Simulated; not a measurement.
Records of electronic-structure calculations.

**Phonon-limited resistivity of TiZn in the Bh ordering**

It takes space group P-6m2 (No. 187, hexagonal). The conventional cell has a = 2.655 Å, b = 2.655 Å, c = 4.704 Å, α = 90.00°, β = 90.00°, γ = 120.00°. Nearest to Ti lie 6 Ti at 2.65 Å and 6 Zn at 2.81 Å. Zn has 6 Zn at 2.65 Å and 6 Ti at 2.81 Å nearest. Farther neighbours are not listed.

| Property | Result |
| --- | --- |
| method | DFT LDA, scalar-relativistic, plane waves, PAW (and 1 further level or step) |
| program | unnamed code |
| settings of one run | cutoff 420 eV, 12×12×6 k-mesh, Methfessel-Paxton occupations, smearing width 0.2 eV, 24×24×8 scattering mesh, 3×3×2 q-mesh |
| cost | 11 runs, 13 min in all on 4 threads of Arm Neoverse V2, shared host (the runs of this entry) |
| notes | The structure was built from a prototype and need not be the compound’s stable phase. The program’s warnings: phonon interpolation lacks quadrupole term. The resistivity is not converged: the component that moves most changes by 23 % between the two finest meshes at 300 K. The structure is a hand-built model. In the run quoted no mode is imaginary at the wavevectors of the 3×3×2 mesh; wavevectors off that mesh are interpolated. Only scattering by harmonic phonons counts; impurities, grain boundaries and thermal expansion are left out. The structure was built by hand as an ordered model, and its stability against other phases was not tested. |
| run | LDA, q 3×3×2, k 12×12×6, scattering 24×24×8 |
| coupling constant λ | 0.399 |
| log mean phonon energy ħω_log | 17.4 meV |
| states at the Fermi level | 0.411 states/eV/spin/cell |
| resistivity at 300 K | 19.4, 19.4, 38.7 μΩ cm (xx, yy, zz) |
| Drude plasma energy | 4.91, 4.91, 3.20 eV (xx, yy, zz) |
| resistivity times mean free path | 11.4, 11.4, 23.1 × 10⁻¹⁶ Ω m² (xx, yy, zz) |
| change between its two finest scattering meshes | λ 10 %, resistivity at 300 K 23 % |
| time of that run | 4.8 min |

On the last rung that gave a resistivity at the base settings (q 3×3×2, k 12×12×6, scattering 24×24×8), TiZn in the Bh ordering has λ = 0.40 and a phonon-limited resistivity of 25.8 μΩ cm at 300 K.

[Hosts, paths, dates, database ids (printed as entryN), source tags and the programs' standing remarks are cut or masked in the printed files.]
